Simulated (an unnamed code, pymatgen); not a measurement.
**What cell gives these lines?**

A single-phase powder gives the lines below with Cu Kα1 X-rays, λ = 1.54056 Å. Its formula is AlCo2. Its calculated density is 5.87 g/cm³.

Calculated pattern (pymatgen): kinematic powder X-ray diffraction, neutral independent atoms without anomalous dispersion, Lorentz-polarisation factor of an unpolarised beam without monochromator, no thermal factor. Listed are lines of intensity 2 or more between 5° and 90°.

| 2θ (°) | I |
| --- | --- |
| 28.226 | 9.3 |
| 32.707 | 59.7 |
| 46.930 | 100.0 |
| 55.668 | 3.9 |
| 58.376 | 13.3 |
| 68.543 | 14.8 |
| 78.039 | 15.5 |
| 87.209 | 29.8 |

Find the lattice, the cell and the symmetry.

Take 1/d² = (2 sin θ/λ)² for each line. The values are whole multiples N of one number, 0.033403 Å⁻², so the metric is cubic with N = h² + k² + l².

| 2θ (°) | 1/d² (Å⁻²) | N | hkl | a = d√N (Å) |
| --- | --- | --- | --- | --- |
| 28.226 | 0.10021 | 3 | 111 | 5.4716 |
| 32.707 | 0.13361 | 4 | 200 | 5.4715 |
| 46.930 | 0.26723 | 8 | 220 | 5.4715 |
| 55.668 | 0.36743 | 11 | 311 | 5.4716 |
| 58.376 | 0.40084 | 12 | 222 | 5.4715 |
| 68.543 | 0.53444 | 16 | 400 | 5.4716 |
| 78.039 | 0.66805 | 20 | 420 | 5.4715 |
| 87.209 | 0.80167 | 24 | 422 | 5.4715 |

Cell: a = 5.4715 Å; volume 163.8 Å³.

All indices obey h, k, l all odd or all even, so the lattice is face-centred (F). The space group sets no further condition on zones or rows. Absences alone leave F23, Fm-3, F432, F-43m and Fm-3m; intensities must choose among them.

Z = ρV/(1.6605 M) = 5.87 × 163.8/(1.6605 × 144.85) = 4.00, so Z = 4.

The structure behind the pattern is AlCo2 in Fm-3m (no. 225):

| site | atom | x | y | z |
| --- | --- | --- | --- | --- |
| 8c | Co | 1/4 | 1/4 | 3/4 |
| 4a | Al | 0 | 0 | 0 |

A made-up structure: cell and coordinates come from a PBE relaxation of a made-up starting structure.

Wall times of the underlying runs (AlCo2), all on 4 threads of Arm Neoverse V2, shared host:

| program | run | level | atoms | k-mesh | cutoff | wall time |
| --- | --- | --- | --- | --- | --- | --- |
| pymatgen | X-ray powder pattern | – | – | – | – | 1.2 s |
| unnamed code | cell relaxation | PBE, spin-polarised | 3 | 8×8×8 | 420 eV | 7.1 s |

[A formula made up here can match a known compound.]
